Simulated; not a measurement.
# Simulated STM of Ir(111)-(√3×√3)R30°-Ce surface alloy, part 2 of 2

What would an STM show on Ir(111)-(√3×√3)R30°-Ce surface alloy at several biases?

Plane-wave DFT, PBE-D3(BJ), built-in PAW (the session's first sound run).

So far, work function, upper face (eV): step 2 (relaxing the slab) 2.53; step 3 (band densities for the images) 2.53.

## Step 5: The same run with other settings: scf.lower_state_search = "standard"

Another changed input: it repeats the earlier run that gave the images with scf.lower_state_search to standard; its output block differs too.

The input, input.yaml:

```yaml
crystal:
  lattice:
    - [4.7030203061, 0.0, 0.0]
    - [2.3515101531, 4.0729350596, 0.0]
    - [0.0, 0.0, 24.9590751011]
  atoms:
    - { symbol: Ir, position: [0.0, 0.0, 0.3405574912] }
    - { symbol: Ir, position: [0.3333333333, 0.3333333333, 0.3405574912] }
    - { symbol: Ir, position: [0.6666666667, 0.6666666667, 0.3405574912] }
    - { symbol: Ir, position: [1.7e-09, 0.6666666667, 0.4293839011] }
    - { symbol: Ir, position: [0.3333333317, 1.7e-09, 0.4293839011] }
    - { symbol: Ir, position: [0.6666666667, 0.3333333317, 0.4293839011] }
    - { symbol: Ir, position: [-0.0048045352, 0.3381378685, 0.51780178] }
    - { symbol: Ir, position: [0.3381378685, 0.6666666667, 0.51780178] }
    - { symbol: Ir, position: [0.6666666667, -0.0048045352, 0.51780178] }
    - { symbol: Ir, position: [0.0, 0.0, 0.6044695563] }
    - { symbol: Ir, position: [0.3333333333, 0.3333333333, 0.6044695563] }
    - { symbol: Ce, position: [0.6666666667, 0.6666666667, 0.6403373355] }
kpoints:
  mp_grid: { grid: [18, 18, 1] }
hamiltonian:
  xc: pbe
  dispersion: d3bj
scf:
  occupations: { method: fermi_dirac, width: 0.05 }
  convergence: { dr2_threshold: 1.0e-09 }
  n_extra_bands: 25
  lower_state_search: standard
efield:
  axis: 3
  dipole_correction: true
  ramp_position: 0.97
  ramp_width: 0.06
output:
  band_densities: [{ e_range: [-0.5, 0] }, { e_range: [0, 0.5] }]
  write_potential: true
  write_density: true
  volumetric_format: npy
```

Launch:

```bash
$ dft run input.yaml --threads 4 --pin off --max-ram 6144MiB --backend cpu --events-out ev --progress --plain --runs-dir out
```

Wall time 60 s (4 threads of Intel Xeon Platinum 8375C at 2.90GHz (Ice Lake), shared host); peak memory 2.9 GiB.

Tip height over the top atom over a1 and a2. Constant current at the density 4.970e-05 e/Å^3, sample bias -0.5 V.

Ten even steps from '_' (3.36 Å) to '@' (3.56 Å):
```
@@@@@@%%##**++======++++**##%%@@
@@@@@@%%##**==--::::--==++**##%%
%%%%@@%%##**==--::....::--==**##
##%%%%%%##**++--..______..--==**
**##%%%%%%##++==::________::--++
**##%%%%%%##**++--..______..::==
++##%%%%%%%%##**==::..____..::==
++##%%%%@@@@%%##++==::::..::--==
**##%%@@@@@@@@%%##++==------==++
**##%%@@@@@@@@@@%%##**++====++++
####%%@@@@@@@@@@%%%%##**********
##%%%%%%@@@@@@@@@@%%%%##########
%%%%%%%%%%%%@@@@@@%%%%%%%%%%%%%%
@@@@%%%%%%%%%%%%%%%%%%%%%%%%@@@@
@@@@%%%%##############%%%%@@@@@@
@@@@@@%%##****++++****####%%@@@@
```
Columns: a1 from 0 to 0.938; rows upwards: a2 from 0 to 0.938.

Tip height over the top atom over a1 and a2. Constant current at the density 5.898e-05 e/Å^3, sample bias +0.5 V.

Ten even steps from '_' (3.41 Å) to '@' (3.56 Å):
```
@@@@@@##**==----------==++**%%@@
%%@@%%%%**++--::....::--==++**##
##%%%%##**++--::..__....::--++**
**######**++==::..______..::--==
++**######**==--..________..::--
==++**####**++--::..________..--
==++####%%##**++--..______....--
==**##%%%%%%##**==--........::--
++**##%%@@@@%%##**==--::::::----
++**##%%@@@@@@%%##++==------====
****##%%@@@@@@@@%%##++++==++++++
**####%%%%@@@@@@%%##************
##########%%%%%%%%%%##########%%
%%%%####**################%%%%@@
@@@@%%##**++++********####%%@@@@
@@@@%%##**++======++++****##%%@@
```
Columns: a1 from 0 to 0.938; rows upwards: a2 from 0 to 0.938.

```tsv
quantity	this run	earlier run	difference
work function, upper face (eV)	2.528	2.528	-2.4e-11
work function, lower face (eV)	5.514	5.514	3.4e-11
dipole along the normal (e·Å)	0.3161	0.3161	6.1e-12
decay constant at -0.5 V (Å⁻¹)	0.9483	0.9483	-2.2e-9
corrugation at -0.5 V, setpoint from 3.5 Å (Å)	0.2099	0.2099	1.1e-9
decay constant at +0.5 V (Å⁻¹)	0.8674	0.8674	-8.1e-9
corrugation at +0.5 V, setpoint from 3.5 Å (Å)	0.1571	0.1571	-1.8e-9
```

Nothing in the table moves by 0.01 in its unit (for the dipole 0.5 % and 5e-5 e·Å).

## Step 6: Summary of results

| Item | Value |
| --- | --- |
| work function | 2.53 eV |
| filled states, sample bias -0.1 V, setpoint the mean density at 3.5 Å | corrugation 0.28 Å, highest over Ir |
| filled states, sample bias -0.5 V, setpoint the mean density at 3.5 Å | corrugation 0.21 Å, highest over Ir |
| filled states, sample bias -1 V, setpoint the mean density at 3.5 Å | corrugation 0.29 Å, highest over Ir |
| empty states, sample bias +0.1 V, setpoint the mean density at 3.5 Å | corrugation 0.37 Å, highest over Ir |
| empty states, sample bias +0.5 V, setpoint the mean density at 3.5 Å | corrugation 0.16 Å, highest over Ir |
| empty states, sample bias +1 V, setpoint the mean density at 3.5 Å | corrugation 0.093 Å, highest over Ce |

What this shows: The bright spots lie over Ir in the filled states and over Ir or, by bias and height, over Ce in the empty states, with corrugations from 0.093 to 0.37 Å. Between 3 and 5 Å the density falls as exp(−2κz) with κ from 0.68 to 0.98 Å⁻¹, so the current drops by a factor of 3.9 to 7.1 per ångström. Windows of 0.1 eV or less hold few states of the mesh, so their images are sensitive to sampling. The Tersoff-Hamann model takes an s-wave tip and leaves out forces between tip and sample. The in-plane cell was held at the value typed in, not relaxed. The main runs have no spin polarisation; a magnetic state could lie lower and would change these results. Spin-orbit coupling is left out, which matters for the bands of elements this heavy.

[Logs are printed without paths, hosts, clocks, repeated set-up lines and the standing remarks that a program may print on its own settings, such as how far it seeks lower states.]

[Hosts, paths, dates, database ids (printed as entryN), source tags and the programs' standing remarks are cut or masked in the printed files.]
